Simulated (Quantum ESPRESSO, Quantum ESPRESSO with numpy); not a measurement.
# AlGaP2 ([001] superlattice of 2 + 2 monolayers, cell built by hand): band edges, effective masses and transport, part 7 of 7

Wanted: the gap, valleys, effective masses and constant-relaxation-time transport of AlGaP2 ([001] superlattice of 2 + 2 monolayers, cell built by hand).

Quantum ESPRESSO 7.5; DFT PBEsol, scalar-relativistic, plane waves, GBRV ultrasoft pseudopotentials.

So far. Step 6 (Bands along a path): On this path the gap is indirect, 1.42 eV, with the valence top at Γ and the conduction bottom at M. The least direct gap is 1.44 eV. Step 7 (Curvature at the band edges): The refined gap is 1.423 eV, within a few meV of the value on the ground-state mesh.

The structure was built from a prototype and need not be the compound's stable phase.

## 8. Boltzmann transport at constant relaxation time

Boltzmann transport with one relaxation time: doping only moves the chemical potential, and τ drops out of the Seebeck and Hall coefficients.

This step: DFT PBEsol, scalar-relativistic, plane waves, GBRV ultrasoft pseudopotentials (Quantum ESPRESSO with numpy post-processing).

This step gave:

- hole density-of-states mass at 300 K: 1.54 m_e, all valleys
- electron density-of-states mass at 300 K: 0.633 m_e, all valleys; rough where light
- gap used: 1.423 eV

Rigid bands, constant relaxation time; rows that the mesh does not resolve are left out; y agrees with x. Transport, by row, the first 40 of 48 rows:

| T (K) | doping (cm^-3, + holes) | mu - E_VBM (eV) | S x (uV/K) | S z (uV/K) | sigma/tau x (1/(Ω m s)) | sigma/tau z (1/(Ω m s)) | kappa_e/tau x (W/(m K s)) | kappa_e/tau z (W/(m K s)) | S² sigma/tau x (W/(m K² s)) | S² sigma/tau z (W/(m K² s)) | R_H, B along z (cm³/C) | Lorenz number (1e-8 V²/K²) | conductivity mass (m_e) | minority/majority carriers | mean S with tau ~ 1/DOS (uV/K) |
| --- | --- | --- | --- | --- | --- | --- | --- | --- | --- | --- | --- | --- | --- | --- | --- |
| 300 | -1.00e21 | 1.77 | -32.6 | -42.1 | 6.07e19 | 4.70e19 | 4.40e14 | 3.41e14 | 6.46e10 | 8.31e10 | -0.00357 | 2.42 | 0.502 | 8.90e-32 | -19.6 |
| 300 | -3.00e20 | 1.598 | -64.3 | -63.6 | 2.15e19 | 1.46e19 | 1.44e14 | 1.02e14 | 8.89e10 | 5.88e10 | -0.0173 | 2.26 | 0.441 | 2.30e-28 | -36.9 |
| 300 | -1.00e20 | 1.514 | -121.5 | -116.3 | 7.65e18 | 5.44e18 | 4.80e13 | 3.39e13 | 1.13e11 | 7.36e10 | -0.0583 | 2.09 | 0.407 | 1.80e-26 | -76.2 |
| 300 | -3.00e19 | 1.458 | -200.5 | -193.5 | 2.36e18 | 1.73e18 | 1.46e13 | 1.06e13 | 9.46e10 | 6.49e10 | -0.205 | 2.06 | 0.394 | 5.10e-25 | -132.4 |
| 300 | -1.00e19 | 1.422 | -284.3 | -273.8 | 7.92e17 | 5.98e17 | 4.87e12 | 3.70e12 | 6.40e10 | 4.48e10 | -0.627 | 2.06 | 0.388 | 6.30e-24 | -202.5 |
| 300 | -3.00e18 | 1.387 | -383.5 | -370.5 | 2.38e17 | 1.83e17 | 1.47e12 | 1.14e12 | 3.50e10 | 2.51e10 | -2.1 | 2.06 | 0.385 | 7.90e-23 | -294.2 |
| 300 | -1.00e18 | 1.358 | -476.8 | -462.8 | 7.94e16 | 6.15e16 | 4.89e11 | 3.83e11 | 1.80e10 | 1.32e10 | -6.32 | 2.06 | 0.384 | 7.40e-22 | -384.9 |
| 300 | -1.00e17 | 1.298 | -674.6 | -660 | 7.94e15 | 6.17e15 | 4.89e10 | 3.85e10 | 3.61e9 | 2.69e9 | -63.2 | 2.06 | 0.383 | 7.50e-20 | -581.5 |
| 300 | 1.00e17 | 0.1596 | 779.4 | 766.9 | 5.19e15 | 5.16e15 | 3.08e10 | 3.26e10 | 3.15e9 | 3.04e9 | 56 | 2.02 | 0.544 | 7.50e-20 | 700.9 |
| 300 | 1.00e18 | 0.0999 | 581.2 | 568.8 | 5.19e16 | 5.16e16 | 3.08e11 | 3.26e11 | 1.75e10 | 1.67e10 | 5.6 | 2.02 | 0.544 | 7.50e-22 | 502.9 |
| 300 | 3.00e18 | 0.0712 | 486.9 | 474.9 | 1.56e17 | 1.55e17 | 9.22e11 | 9.75e11 | 3.70e10 | 3.49e10 | 1.86 | 2.02 | 0.544 | 8.20e-23 | 409.2 |
| 300 | 1.00e19 | 0.039 | 384.3 | 373.6 | 5.21e17 | 5.13e17 | 3.07e12 | 3.22e12 | 7.70e10 | 7.16e10 | 0.557 | 2.01 | 0.544 | 7.10e-24 | 308.8 |
| 300 | 3.00e19 | 0.0076 | 292.9 | 285.2 | 1.57e18 | 1.52e18 | 9.20e12 | 9.45e12 | 1.35e11 | 1.24e11 | 0.184 | 1.99 | 0.543 | 7.00e-25 | 223.8 |
| 300 | 1.00e20 | -0.0328 | 198 | 196.5 | 5.32e18 | 5.00e18 | 3.06e13 | 2.96e13 | 2.08e11 | 1.93e11 | 0.054 | 1.94 | 0.541 | 4.40e-26 | 150 |
| 300 | 3.00e20 | -0.0853 | 117.2 | 117.7 | 1.62e19 | 1.54e19 | 9.63e13 | 8.68e13 | 2.23e11 | 2.13e11 | 0.0173 | 1.95 | 0.53 | 1.90e-27 | 98.4 |
| 300 | 1.00e21 | -0.2018 | 47.7 | 42.2 | 5.44e19 | 4.82e19 | 3.69e14 | 3.29e14 | 1.24e11 | 8.59e10 | 0.0048 | 2.26 | 0.538 | 6.40e-30 | 24.3 |
| 600 | -1.00e21 | 1.762 | -66.7 | -74.7 | 6.05e19 | 4.71e19 | 8.70e14 | 6.30e14 | 2.69e11 | 2.63e11 | -0.00356 | 2.35 | 0.503 | 2.50e-16 | -35.5 |
| 600 | -3.00e20 | 1.582 | -120.2 | -125.4 | 2.06e19 | 1.44e19 | 2.58e14 | 1.95e14 | 2.97e11 | 2.27e11 | -0.0163 | 2.13 | 0.456 | 2.70e-14 | -77.4 |
| 600 | -1.00e20 | 1.483 | -195.1 | -194.7 | 7.25e18 | 5.10e18 | 8.42e13 | 6.37e13 | 2.76e11 | 1.94e11 | -0.0542 | 1.97 | 0.431 | 5.50e-13 | -139.3 |
| 600 | -3.00e19 | 1.404 | -289.8 | -287 | 2.22e18 | 1.58e18 | 2.51e13 | 1.91e13 | 1.87e11 | 1.30e11 | -0.188 | 1.92 | 0.421 | 8.50e-12 | -223.4 |
| 600 | -1.00e19 | 1.343 | -381.5 | -377.7 | 7.45e17 | 5.34e17 | 8.38e12 | 6.38e12 | 1.08e11 | 7.62e10 | -0.57 | 1.9 | 0.418 | 8.40e-11 | -310.4 |
| 600 | -3.00e18 | 1.278 | -484.1 | -479.9 | 2.24e17 | 1.61e17 | 2.52e12 | 1.92e12 | 5.25e10 | 3.71e10 | -1.91 | 1.9 | 0.416 | 9.60e-10 | -411.2 |
| 600 | -1.00e18 | 1.221 | -578.4 | -574.1 | 7.47e16 | 5.38e16 | 8.39e11 | 6.39e11 | 2.50e10 | 1.77e10 | -5.73 | 1.9 | 0.416 | 8.80e-9 | -505 |
| 600 | -1.00e17 | 1.102 | -776.7 | -772.3 | 7.48e15 | 5.38e15 | 8.39e10 | 6.40e10 | 4.51e9 | 3.21e9 | -57.3 | 1.9 | 0.416 | 8.80e-7 | -703 |
| 600 | 1.00e17 | 0.381 | 861.8 | 855.4 | 5.33e15 | 4.99e15 | 5.28e10 | 4.63e10 | 3.96e9 | 3.65e9 | 52.1 | 1.62 | 0.54 | 8.80e-7 | 813.1 |
| 600 | 1.00e18 | 0.2618 | 663.4 | 657 | 5.33e16 | 4.99e16 | 5.27e11 | 4.62e11 | 2.35e10 | 2.15e10 | 5.21 | 1.62 | 0.54 | 8.80e-9 | 614.8 |
| 600 | 3.00e18 | 0.2048 | 568.8 | 562.4 | 1.60e17 | 1.50e17 | 1.58e12 | 1.39e12 | 5.17e10 | 4.74e10 | 1.74 | 1.62 | 0.54 | 9.70e-10 | 520.4 |
| 600 | 1.00e19 | 0.1419 | 465.2 | 458.9 | 5.33e17 | 4.99e17 | 5.28e12 | 4.62e12 | 1.15e11 | 1.05e11 | 0.52 | 1.62 | 0.54 | 8.60e-11 | 417.5 |
| 600 | 3.00e19 | 0.0831 | 371.1 | 364.9 | 1.60e18 | 1.50e18 | 1.59e13 | 1.38e13 | 2.20e11 | 1.99e11 | 0.173 | 1.62 | 0.54 | 9.30e-12 | 325.1 |
| 600 | 1.00e20 | 0.0141 | 269 | 263.1 | 5.35e18 | 4.97e18 | 5.36e13 | 4.60e13 | 3.87e11 | 3.44e11 | 0.0515 | 1.63 | 0.54 | 7.30e-13 | 228 |
| 600 | 3.00e20 | -0.062 | 178.4 | 171.8 | 1.61e19 | 1.48e19 | 1.67e14 | 1.40e14 | 5.12e11 | 4.36e11 | 0.0168 | 1.68 | 0.54 | 5.60e-14 | 144.4 |
| 600 | 1.00e21 | -0.1903 | 89.4 | 79.3 | 5.16e19 | 4.50e19 | 5.99e14 | 4.83e14 | 4.12e11 | 2.83e11 | 0.0049 | 1.89 | 0.571 | 1.40e-15 | 53.2 |
| 900 | -1.00e21 | 1.746 | -101.8 | -100.8 | 6.02e19 | 4.61e19 | 1.32e15 | 8.45e14 | 6.24e11 | 4.68e11 | -0.00354 | 2.32 | 0.508 | 5.10e-11 | -52.3 |
| 900 | -3.00e20 | 1.554 | -166.7 | -172.4 | 1.98e19 | 1.43e19 | 3.79e14 | 2.69e14 | 5.50e11 | 4.24e11 | -0.0152 | 2.12 | 0.471 | 2.00e-9 | -113 |
| 900 | -1.00e20 | 1.435 | -247.9 | -251.5 | 6.87e18 | 4.91e18 | 1.23e14 | 9.02e13 | 4.23e11 | 3.11e11 | -0.0498 | 2.01 | 0.453 | 2.80e-8 | -187 |
| 900 | -3.00e19 | 1.329 | -346.4 | -348.7 | 2.10e18 | 1.50e18 | 3.67e13 | 2.71e13 | 2.51e11 | 1.82e11 | -0.171 | 1.96 | 0.446 | 3.70e-7 | -280.8 |
| 900 | -1.00e19 | 1.24 | -439.5 | -441.3 | 7.02e17 | 5.02e17 | 1.22e13 | 9.06e12 | 1.36e11 | 9.78e10 | -0.519 | 1.95 | 0.444 | 3.50e-6 | -372.1 |
| 900 | -3.00e18 | 1.146 | -542.6 | -544.3 | 2.11e17 | 1.51e17 | 3.68e12 | 2.74e12 | 6.21e10 | 4.47e10 | -1.74 | 1.96 | 0.443 | 3.90e-5 | -474.5 |
| 900 | -1.00e18 | 1.06 | -636.6 | -638.1 | 7.04e16 | 5.04e16 | 1.29e12 | 9.67e11 | 2.85e10 | 2.05e10 | -5.21 | 2.06 | 0.442 | 3.50e-4 | -568.6 |
| 900 | -1.00e17 | 0.8841 | -784.3 | -774.1 | 7.45e15 | 5.37e15 | 7.69e11 | 6.65e11 | 4.58e9 | 3.22e9 | -47.2 | 12.1 | - | 0.033 | -743.9 |

Mean of the diagonal. Seebeck coefficient against p-type doping:

| p-type doping (cm^-3) | 300 K (μV/K) | 600 K (μV/K) | 900 K (μV/K) |
| --- | --- | --- | --- |
| 1.0e17 | 775 | 860 | 816 |
| 1.0e18 | 577 | 661 | 702 |
| 3.0e18 | 483 | 567 | 608 |
| 1.0e19 | 381 | 463 | 504 |
| 3.0e19 | 290 | 369 | 410 |
| 1.0e20 | 198 | 267 | 307 |
| 3.0e20 | 117 | 176 | 214 |
| 1.0e21 | 45.9 | 86 | 118 |

The density of states has structure finer than the step of the table below, so its rows give means over 0.2 eV, whole bins alone (the curve runs from -1.5 to 2.92 eV). Peaks (eV: height): -1.32: 6.02, -0.98: 6.03.

Density of states against energy, zero at the valence-band maximum; means over each step:

```
energy (eV)  density of states (states/eV/cell)
       -1.4                                5.66
       -1.2                                5.50
       -1.0                                5.30
       -0.8                                3.43
       -0.6                                2.37
       -0.4                                2.05
       -0.2                                1.16
        0.0                               0.290
        0.2                                   0
        0.4                                   0
        0.6                                   0
        0.8                                   0
        1.0                                   0
        1.2                                   0
        1.4                              0.0472
        1.6                               0.488
        1.8                               0.881
        2.0                                1.49
        2.2                                2.55
        2.4                                3.03
        2.6                                4.21
        2.8                                5.49
```

Settings: bands on 14×14×6 points, 951 star functions (5 a point), sums on 90×90×33; no shift of the gap.

The thermal density-of-states mass of electrons, 0.63 mₑ, differs from 0.35 mₑ from the curvature and the valley count: further valleys within a few kT add their states.

## 9. Summary of results

```
gap                                                      : 1.423 eV, indirect
valence-band maximum                                     : Γ
conduction-band minimum                                  : M
electron masses (mₑ)                                     : 0.248, 0.418, 0.418
hole masses along [100], from the top branch down (mₑ)   : 3.78, 0.12, 0.396
hole masses along [001], from the top branch down (mₑ)   : 0.46, 0.46, 0.152
Seebeck coefficient at 300 K, n-type 1e19 cm⁻³ (x, y, z) : -284, -284, -274 µV/K
Seebeck coefficient at 300 K, p-type 1e19 cm⁻³ (x, y, z) : 384, 384, 374 µV/K
```

What this shows: AlGaP2 ([001] superlattice of 2 + 2 monolayers, cell built by hand) has an indirect gap of 1.42 eV at this level, from Γ to M, with conductivity masses of 0.34 mₑ (from the curvature) for electrons and 0.54 mₑ (thermal average) for holes. The conduction valley is anisotropic: its heaviest mass is 1.7 times its lightest. A second conduction valley lies only 0.014 eV higher, about kT at 300 K or less and within the error of the functional, so it shares the electrons and the place of the minimum is not settled. The valence top is 2-fold degenerate, so holes have several branches whose masses depend on direction. At 1e20 cm⁻³ and 300 K the power factor over τ is larger for holes, by a factor of 2.0; equal relaxation times are assumed, which favours heavy bands. Between 1e17 and 1e18 cm⁻³ the Seebeck coefficient of holes falls by 198 µV/K, the (k/e) ln 10 = 198 µV/K a decade of a non-degenerate gas. Semilocal functionals usually give gaps that are too small, and light masses that are too light along with them. Spin–orbit coupling is left out, which can shift and split bands of the heavier elements. The cell was built by hand with ideal stacking and relaxed free-standing, without a substrate.

Measured cost of this study's runs, whether or not they are used above (Quantum ESPRESSO's pw.x, PBEsol, AlGaP2, 8 atoms, cutoff 45 Ry), all on 4 MPI ranks of Arm Neoverse V2, shared host:

| run | k-mesh | dense mesh | runs | wall time |
| --- | --- | --- | --- | --- |
| SCF | 6×6×2 | – | 2 | 30 to 33 s each |
| cell relaxation | 6×6×2 | – | 1 | 4.4 min |
| states at fixed density | 14×14×6 | 14×14×6 | 1 | 2.9 min |
| bands at fixed density | – | – | 2 | 95 s to 4.3 min each |

Each time is that of one step. Some steps read the files of earlier runs, which need not all be listed here.

[Launcher and loader lines and one remark on files are left out of these logs.]

[Logs are printed without paths, hosts, clocks, repeated set-up lines and the standing remarks that a program may print on its own settings, such as how far it seeks lower states.]

[Hosts, paths, dates, database ids (printed as entryN), source tags and the programs' standing remarks are cut or masked in the printed files.]
